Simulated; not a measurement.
**k-point convergence of GW for GaN (honeycomb monolayer)**

How dense a mesh does GW need for GaN (honeycomb monolayer), and how does the time grow?

Main program and level: unnamed code; G0W0 on PBE, plane waves, PAW; PAW set soft_1.

## Step 1: Set-up

The cell holds 2 atoms: 1 Ga and 1 N. Its edges and angles: a = 3.212 Å, b = 3.212 Å, c = 23.200 Å, α = 90.0°, β = 90.0°, γ = 120.0°. Vacuum lies along c.

The structure was relaxed with PBE. The runs that relaxed it are not among those shown. The Coulomb interaction is cut off across the vacuum.

## Step 2: The 3×3×1 mesh

G0W0 replaces the xc potential by the self-energy, built once from these orbitals. Only a window of levels is corrected, while the sums run over the empty bands that the input names. This step takes PAW set soft_1 files.

Input file input.yaml:

```yaml
crystal:
  lattice:
    - [3.2121602344, 0.0, 0.0]
    - [-1.6060801172, 2.781812364, 0.0]
    - [0.0, 0.0, 23.2]
  atoms:
    - { symbol: Ga, position: [0.3333333333, 0.6666666667, 0.4999998985] }
    - { symbol: "N", position: [0.6666666667, 0.3333333333, 0.5000001015] }
  periodic: [true, true, false]
kpoints:
  mp_grid: { grid: [3, 3, 1] }
hamiltonian:
  xc: pbe
  pseudopotentials: { kind: paw, paw: { folder: soft_1 } }
scf:
  occupations: { method: fixed }
gw:
  n_empty_bands: 252
  ecut_chi: 66.0
  qp_bands: [v2, c2]
  qp_kpoints: band_edges
  screening: { model: contour_deformation }
```

Run with:

```sh
> dft run input.yaml --threads 3 --pin off --max-ram 92160MiB --backend cuda --events-out ev --progress --plain --runs-dir out --devices 1 --max-vram 13GiB
```

Numbers of over 12 decimals in the logs are rounded to 6 here.

Output:

```text
Warning: the atoms were moved onto the symmetric positions of the space group found under crystal.symmetry.tolerance 1.0e-5 (fractional; no operation is sought that the atoms, as they stand in a round, miss by more than twice it, and no atom is moved by as much as it), and the run uses the moved positions. Before a round's move an operation carried an atom to 4.71e-6 Å from where it should land, the largest such dist [...]
GPUs: using 1 of 1 available (devices: 1).
Engine: dft, x86_64-unknown-linux-gnu
Pseudopotentials: kind: paw
Pseudopotential: Ga, paw, valence charge 13, recommended cutoff 420 eV (normal), soft_1/Ga.paw
Pseudopotential: N, paw, valence charge 5, recommended cutoff 420 eV (normal), soft_1/N.paw
Functional definition: PBE
  parameter kappa = 0.804
  parameter beta = 0.066725
  exchange = pbe_x(kappa = kappa, mu = beta*pi^2/3)
  correlation = pbe_c(beta = beta)
device memory: the entry about to start is reckoned to put 1.4 GiB on a device that reports 57.3 GiB free (of which the cap on the GPU budget leaves the run 13.0 GiB)
GPU FFT provider: cuFFT
GPU libraries: cuBLAS 13.8.2, cuFFT 12.4.0, cuSOLVER 12.3.4
Crystal: 2 atoms, lattice volume = 207.307 Å³
Basis set: ecut = 420 eV, 4085 PW (Γ)
Bands: 13, of which v1, the nominal top of the filled ones, is band 9 counted from 1 (8 counted from 0)
Symmetry: 12 space group operations
Space group: P-6m2 (ITA 187), of the structure as read, at distance tolerance 5.9e-5 Å
k-points: 3 of 9 (time reversal used)
Non-local potential: Ga, projectors of the file, l = 0: 2, l = 1: 2, l = 2: 3, l = 3: 1
Non-local potential: N, projectors of the file, l = 0: 2, l = 1: 2, l = 2: 1
PAW form: soft (Blöchl's): semilocal exchange-correlation on the pseudo side does not see the compensation charge
PAW one-centre angular grid: Ga, 590 points (default); XC on 64 Gauss nodes
PAW one-centre angular grid: N, 110 points (default); XC on 64 Gauss nodes
Initial density: superposition of atomic densities (neutral atoms: chi_scale 0, normalization atom)
Initial wavefunctions: pseudopotential atomic-orbital guess
GPU buffer pool allocated for 92160 grid points (all kernels)
GPU transforms: local potential and band sums: pruned to the plane-wave sphere, on 24×24×160
Functional: x = pbe(κ = 0.804, μ = 0.219515), c = pbe(β = 0.066725)
SCF iter   1: F=—  HF=-4169.959955 eV  |F-HF|=—  |Δ(HF+E_count)|=         —  Δρ=6.24e-2  dr2=1.04e1  ethr=3.10e-3  ⟨swp⟩=5.7  Hψ=223  notcnv=0  defer=6
preconditioner: auto → none  [insulator: Δε(μ)=4.308 eV  Ē_g=16.876 eV  n_scr=12 (ndim 8)  ℏωp=10.9 eV  f_vac=0.785  ε∞_Penn≈1.4]
SCF iter   2: F=—  HF=-4168.040814 eV  |F-HF|=—  |Δ(HF+E_count)|=    1.92e0  Δρ=4.70e-2  dr2=3.87e0  ethr=3.10e-3  ⟨swp⟩=3.7  Hψ=124  notcnv=0  defer=5
SCF iter   3: F=—  HF=-4167.059192 eV  |F-HF|=—  |Δ(HF+E_count)|=   9.82e-1  Δρ=9.90e-3  dr2=1.15e-1  ethr=3.10e-3  ⟨swp⟩=3.0  Hψ=106  notcnv=0  defer=5
SCF iter   4: F=—  HF=-4167.058408 eV  |F-HF|=—  |Δ(HF+E_count)|=   7.83e-4  Δρ=3.70e-3  dr2=2.38e-2  ethr=6.40e-4  ⟨swp⟩=3.3  Hψ=90  notcnv=0  defer=6
SCF iter   5: F=—  HF=-4167.045925 eV  |F-HF|=—  |Δ(HF+E_count)|=   1.25e-2  Δρ=1.06e-3  dr2=3.55e-3  ethr=1.32e-4  ⟨swp⟩=2.3  Hψ=75  notcnv=0  defer=6
SCF iter   6: F=—  HF=-4167.044891 eV  |F-HF|=—  |Δ(HF+E_count)|=   1.03e-3  Δρ=5.20e-4  dr2=6.52e-4  ethr=1.97e-5  ⟨swp⟩=2.0  Hψ=64  notcnv=0  defer=6
SCF iter   7: F=—  HF=-4167.044710 eV  |F-HF|=—  |Δ(HF+E_count)|=   1.81e-4  Δρ=9.11e-5  dr2=1.58e-5  ethr=3.62e-6  ⟨swp⟩=2.7  Hψ=81  notcnv=0  defer=6
SCF iter   8: F=-4167.044704 eV  HF=-4167.044704 eV  |F-HF|=1.78e-8  |Δ(HF+E_count)|=   6.39e-6  Δρ=6.71e-6  dr2=9.20e-8  ethr=5.56e-10  ⟨swp⟩=9.7  Hψ=291  notcnv=0
SCF 1 converged in 8 iterations: F = -4167.044704 eV  dr2 = 9.20e-8
[...]
device memory: the entry about to start is reckoned to put 2.1 GiB on a device that reports 55.3 GiB free (of which the cap on the GPU budget leaves the run 13.0 GiB)
NSCF: frozen V_eff on 3 k-points
[...]
device memory: the entry about to start is reckoned to put 4.9 GiB on a device that reports 55.0 GiB free (of which the cap on the GPU budget leaves the run 13.0 GiB)
NSCF: frozen V_eff on 3 k-points
G₀W₀ screening: q 1/3
[... further progress lines ...]
device memory: the entry about to start is reckoned to put 0.5 GiB on a device that reports 45.7 GiB free (of which the cap on the GPU budget leaves the run 13.0 GiB)
NSCF: frozen V_eff on 1 k-points
SCF converged after 8 iterations
Free energy (F): -4167.044704 eV
Harris-Foulkes:  -4167.044704 eV  (|F-HF|=1.78e-8)
Internal energy: -4167.044704 eV  (E = F + TS)
E sigma→0 (E₀):  -4167.044704 eV
Fermi energy:    -5.232357 eV
--- Per-component energies (eV) ---
  E_band       = -268.665872
  E_kinetic    = 238.698830
  E_local      = -18787.064585  (includes V_loc(G=0)·N_el)
  E_nonlocal   = -55.574385
  E_hartree    = 9449.012059
  E_xc         = -120.975171
  E_vxc        = -128.958450  (∫ρ·V_xc dr)
  E_paw        = -2123.314412  (= ΣΔE_a)
  E_vpaw       = -433.818227  (= ΣTr[D̂ρ^β])
  E_aug_tail   = 0.000687  (compensation charges beyond the density's cutoff)
  E_ewald      = 7232.172273
  E_smearing   = -0.000000  (= −TS)
  E_closure    = -0.000000  (closes the sum)
  Σ components = -4167.044704   (vs F -4167.044704, Δ=0.00e0)
--- Band table (eV) ---
  k-point 0: bands = [... 5 lower, -17.7475, -7.8261, -5.5068, -5.5068, -3.1087, -0.5153 (-0.5192°), -0.1384, 0.6321]
  k-point 1: bands = [... 5 lower, -17.0433, -10.0044, -6.8991, -6.3251, -0.4740, 0.0054, 1.8101, 2.2614]
  k-point 2: bands = [... 5 lower, -16.1789, -10.7970, -9.4701, -5.2324, -0.2280, 2.1371, 3.5798, 4.0858]
  ° read free of the cell's end (the report's vacuum.weakly_bound_levels)
--- G₀W₀: contour deformation, 6 samples at zero and on the imaginary axis and 1 off it, 9 q-points, 252 empty bands' worth ---
  eigenvalues of the whole cell's RPA ε∞ on this k-mesh (on a slab, of 1 + 4πα/V) = 1.1025, 2.5801, 2.5801; static W/v taken at q = 0 is 0.593542
  gw.qp_kpoints: band_edges: 3 of 3 stored k-points solved, in 1 pass; an edge of the gap read off the rows below is read off those points alone
  `?` marks the rows in doubt; gw_qp.tsv's column doubts and the gw_qp event give each row's grounds
    ik  band        ε_KS         Σx   Σc(E_QP)       V_xc       Z   E_QP_lin       E_QP  E_QP is
     0     8     -5.5068   -24.8432     3.6686   -20.6056  0.6986    -6.0916    -6.0759  root
     0     9     -5.5068   -24.8432     3.6686   -20.6056  0.6986    -6.0916    -6.0759  root
     0    10     -3.1087    -8.2600    -3.4379   -12.4706  0.7482    -2.3070    -2.3360  root
     0    11     -0.5153    -2.1432    -1.5773    -4.0648  0.8223    -0.1648    -0.1710  root
     1     8     -6.8991   -22.8500     3.8231   -18.4256  0.6901    -7.5181    -7.5004  root
     1     9     -6.3251   -18.9734     3.4098   -14.8464  0.6913    -7.0689    -7.0423  root
     1    10     -0.4740    -7.6411    -3.6534   -12.1018  0.7414     0.3662     0.3333  root
     1    11      0.0054    -5.8239    -3.2390    -9.7746  0.7479     0.7406     0.7171  root
     2     8     -9.4701   -20.0507     4.1113   -15.2322  0.6643   -10.2077   -10.1774  root
     2     9     -5.2324   -21.0262     3.4287   -17.0443  0.6921    -5.8002    -5.7856  root
     2    10     -0.2280    -5.1878    -3.8416    -9.6450  0.7417     0.4058     0.3876  root
     2    11      2.1371    -9.5275    -4.6037   -15.2747  0.7015     3.3903     3.2806  root ?
```

Wall time 8.8 s (1 × NVIDIA H100 80GB HBM3 (shared by 6 runs) with 3 threads of AMD EPYC 7R13 (Zen 3), shared host); peak memory 1.1 GiB.

The column dr2 measures how far the density is from self-consistency, as an energy; F and HF (Harris–Foulkes) agree once it is small.

This step gave:

- bands summed: 261
- plane waves in the screening matrix: 247
- q-points in the mesh: 9
- G0W0 gap on the mesh: 3.450 eV
- k of the valence top: 0.3333, 0.3333, 0
- k of the conduction bottom: 0, 0, 0
- starting gap on the mesh: 2.124 eV
- Z at the valence top: 0.6921
- Z at the conduction bottom: 0.7482
- least direct G0W0 gap on the computed points: 3.740 eV

The gap on the mesh goes from 2.12 eV to 3.45 eV, a correction of +1.33 eV. Between the two edge states, bare exchange in place of the xc potential would open the gap by 8.19 eV, and correlation takes back 6.87 eV.

## Step 3: The 6×6×1 mesh

A second mesh at equal bands and cutoff isolates the sampling error.

Edit input.yaml of step 2 so:

```diff
@@ -10,3 +10,3 @@
 kpoints:
-  mp_grid: { grid: [3, 3, 1] }
+  mp_grid: { grid: [6, 6, 1] }
 hamiltonian:
```

Output:

```text
[...]
GPUs: using 1 of 1 available (devices: 1).
[...]
GPU FFT provider: cuFFT
GPU libraries: cuBLAS 13.8.2, cuFFT 12.4.0, cuSOLVER 12.3.4
Crystal: 2 atoms, lattice volume = 207.307 Å³
Basis set: ecut = 420 eV, 4085 PW (Γ)
Bands: 13, of which v1, the nominal top of the filled ones, is band 9 counted from 1 (8 counted from 0)
Symmetry: 12 space group operations
[...]
k-points: 7 of 36 (time reversal used)
[...]
GPU buffer pool allocated for 92160 grid points (all kernels)
[...]
SCF iter   1: F=—  HF=-4170.025231 eV  |F-HF|=—  |Δ(HF+E_count)|=         —  Δρ=6.16e-2  dr2=1.02e1  ethr=3.10e-3  ⟨swp⟩=6.1  Hψ=541  notcnv=0  defer=14
[...]
SCF iter   9: F=-4167.207892 eV  HF=-4167.207892 eV  |F-HF|=3.75e-9  |Δ(HF+E_count)|=   2.45e-7  Δρ=1.79e-6  dr2=4.47e-9  ethr=5.56e-10  ⟨swp⟩=10.3  Hψ=581  notcnv=0
SCF 1 converged in 9 iterations: F = -4167.207892 eV  dr2 = 4.47e-9
[...]
0     9     -5.5860   -24.4277     2.9657   -20.6196  0.7512    -6.4490    -6.4283  root
     0    10     -3.1350    -8.6511    -2.8167   -12.5193  0.8019    -2.0524    -2.0836  root
     0    11     -0.5225    -2.1958    -1.3839    -4.1241  0.8657     0.0256     0.0219  root
     1     8     -7.4313   -17.9625     3.4053   -13.4255  0.7160    -8.6230    -8.5630  root
     1     9     -6.0923   -23.7292     3.0574   -19.7998  0.7473    -6.9876    -6.9643  root
     1    10     -1.8854    -8.0642    -2.6756   -11.7716  0.7987    -0.8221    -0.8536  root
     1    11     -0.1809    -3.1506    -1.7312    -5.5892  0.8443     0.5343     0.5266  root
[...]
5    11      0.9107    -8.4946    -3.6768   -13.4483  0.7653     2.2525     2.1875  root
     6     8     -9.5286   -20.0910     3.8199   -15.2584  0.6992   -10.5929   -10.5413  root
     6     9     -5.2888   -21.0790     3.1311   -17.0921  0.7326    -6.1682    -6.1447  root
     6    10     -0.2238    -5.2340    -3.4821    -9.6547  0.7874     0.7426     0.7148  root
     6    11      2.0916    -9.4943    -4.3699   -15.3072  0.7377     3.6771     3.5347  root ?
[key lines of the parts left out:]
SCF converged after 9 iterations
Free energy (F): -4167.207892 eV
Fermi energy:    -5.288812 eV
```

Run time: 12 s. Hardware: 1 × NVIDIA H100 80GB HBM3 (shared by 6 runs) with 3 threads; peak memory 1.3 GiB.

Numbers from this step:

- bands summed: 261
- plane waves in the screening matrix: 247
- q-points in the mesh: 36
- G0W0 gap on the mesh: 4.061 eV
- k of the valence top: 0.3333, 0.3333, 0
- k of the conduction bottom: 0, 0, 0
- starting gap on the mesh: 2.154 eV
- Z at the valence top: 0.7326
- Z at the conduction bottom: 0.8019
- least direct G0W0 gap on the computed points: 4.345 eV

Against the run with 3×3×1 mesh, 252 empty bands, screening to 66 eV, PAW set soft_1 files, the gap moves by +0.61 eV, while the start moved by +0.03 eV.

## Step 4: The 9×9×1 mesh

Edit input.yaml of step 3 so:

```diff
@@ -10,3 +10,3 @@
 kpoints:
-  mp_grid: { grid: [6, 6, 1] }
+  mp_grid: { grid: [9, 9, 1] }
 hamiltonian:
```

Output:

```text
[...]
GPUs: using 1 of 1 available (devices: 1).
[...]
GPU FFT provider: cuFFT
GPU libraries: cuBLAS 13.8.2, cuFFT 12.4.0, cuSOLVER 12.3.4
Crystal: 2 atoms, lattice volume = 207.307 Å³
Basis set: ecut = 420 eV, 4085 PW (Γ)
Bands: 13, of which v1, the nominal top of the filled ones, is band 9 counted from 1 (8 counted from 0)
Symmetry: 12 space group operations
[...]
10    11      1.5169    -8.8677    -3.9330   -14.1851  0.7543     2.9921     2.9012  root
    11     8     -9.5338   -20.0918     3.7840   -15.2597  0.7051   -10.6355   -10.5819  root
    11     9     -5.2936   -21.0767     3.0887   -17.0944  0.7402    -6.2082    -6.1872  root
    11    10     -0.2254    -5.2396    -3.4324    -9.6559  0.7966     0.7844     0.7584  root
    11    11      2.0874    -9.4951    -4.3282   -15.3099  0.7324     3.6834     3.5740  root ?
[key lines of the parts left out:]
SCF converged after 9 iterations
Free energy (F): -4167.211753 eV
Fermi energy:    -5.293605 eV
```

It took 21 s on 1 × NVIDIA H100 80GB HBM3 (shared by 6 runs) with 3 threads; peak memory 1.4 GiB; 26 s of CPU time.

This step gave:

- bands summed: 261
- plane waves in the screening matrix: 247
- G0W0 gap on the mesh: 4.132 eV
- k of the valence top: 0.3333, 0.3333, 0
- k of the conduction bottom: 0, 0, 0
- starting gap on the mesh: 2.155 eV
- least direct G0W0 gap on the computed points: 4.407 eV

Against the run with 6×6×1 mesh, 252 empty bands, screening to 66 eV, PAW set soft_1 files, the gap moves by +0.07 eV.

## Step 5: The 12×12×1 mesh

Edit input.yaml of step 4 so:

```diff
@@ -10,3 +10,3 @@
 kpoints:
-  mp_grid: { grid: [9, 9, 1] }
+  mp_grid: { grid: [12, 12, 1] }
 hamiltonian:
```

Output:

```text
[...]
GPUs: using 1 of 1 available (devices: 1).
[...]
GPU FFT provider: cuFFT
GPU libraries: cuBLAS 13.8.2, cuFFT 12.4.0, cuSOLVER 12.3.4
Crystal: 2 atoms, lattice volume = 207.307 Å³
Basis set: ecut = 420 eV, 4085 PW (Γ)
Bands: 13, of which v1, the nominal top of the filled ones, is band 9 counted from 1 (8 counted from 0)
Symmetry: 12 space group operations
[...]
17    11      1.7622    -9.1125    -4.0848   -14.6273  0.7450     3.2885     3.1922  root
    18     8     -9.5345   -20.0919     3.7805   -15.2598  0.7058   -10.6406   -10.5862  root
    18     9     -5.2943   -21.0753     3.0817   -17.0946  0.7414    -6.2136    -6.1932  root
    18    10     -0.2257    -5.2409    -3.4254    -9.6560  0.7977     0.7885     0.7640  root
    18    11      2.0868    -9.4954    -4.3216   -15.3103  0.7314     3.6827     3.5800  root ?
[key lines of the parts left out:]
SCF converged after 9 iterations
Free energy (F): -4167.211963 eV
Fermi energy:    -5.294277 eV
```

The job ended after 42 s (1 × NVIDIA H100 80GB HBM3 (shared by 6 runs) with 3 threads; peak memory 1.7 GiB).

This step gave:

- bands summed: 261
- plane waves in the screening matrix: 247
- G0W0 gap on the mesh: 4.136 eV
- k of the valence top: 0.3333, 0.3333, 0
- k of the conduction bottom: 0, 0, 0
- starting gap on the mesh: 2.156 eV
- least direct G0W0 gap on the computed points: 4.407 eV

Against the run with 9×9×1 mesh, 252 empty bands, screening to 66 eV, PAW set soft_1 files, the gap moves by +0.004 eV.

## Step 6: The meshes together

Times are wall times on 1 × NVIDIA H100 80GB HBM3 (shared by 6 runs) with 3 threads of AMD EPYC 7R13 (Zen 3), shared host, good to a factor of about two.

```
   mesh  points  irreducible  start (eV)  G0W0 (eV)  shift (eV)  mean of 1 + 4πα/V (set by the cell height)   time
  3×3×1       9            3       2.124      3.450      +1.326                                        2.09  8.8 s
  6×6×1      36            7       2.154      4.061      +1.907                                        1.59   12 s
  9×9×1      81           12       2.155      4.132      +1.976                                        1.53   21 s
12×12×1     144           19       2.156      4.136      +1.980                                        1.52   42 s
```

## Step 7: Results

| Item | Value |
| --- | --- |
| 3×3×1 | 3.450 eV (shift +1.326) |
| 6×6×1 | 4.061 eV (shift +1.907) |
| 9×9×1 | 4.132 eV (shift +1.976) |
| 12×12×1 | 4.136 eV (shift +1.980) |
| settings | PBE start, 252 empty bands, 66 eV |

What this shows: The shift is +1.33 eV on 3×3×1 and +1.98 eV on 12×12×1; the last step moves it by +0.004 eV. The mean of 1 + 4πα/V (set by the cell height) ranges from 1.52 to 2.09 and ends at 1.52; the coarsest mesh overstates it. From 9 to 144 points the time grows 4.8-fold. Bands and cutoff are modest here, so the values stand off the basis limit. The many-body steps are scalar-relativistic: spin-orbit coupling is not in them.

[Paths, hosts, dates, memory and timing lines, banners, echoed tables and standing remarks are left out of the program output.]

[Logs are printed without paths, hosts, clocks, repeated set-up lines and the standing remarks that a program may print on its own settings, such as how far it seeks lower states.]

[Runs of the session that timed out or met a known fault of the program may be left out.]

[Cells called generated may have been cut or substituted from an entry of the Crystallography Open Database or the Materials Project.]

[Hosts, paths, dates, database ids (printed as entryN), source tags and the programs' standing remarks are cut or masked in the printed files.]
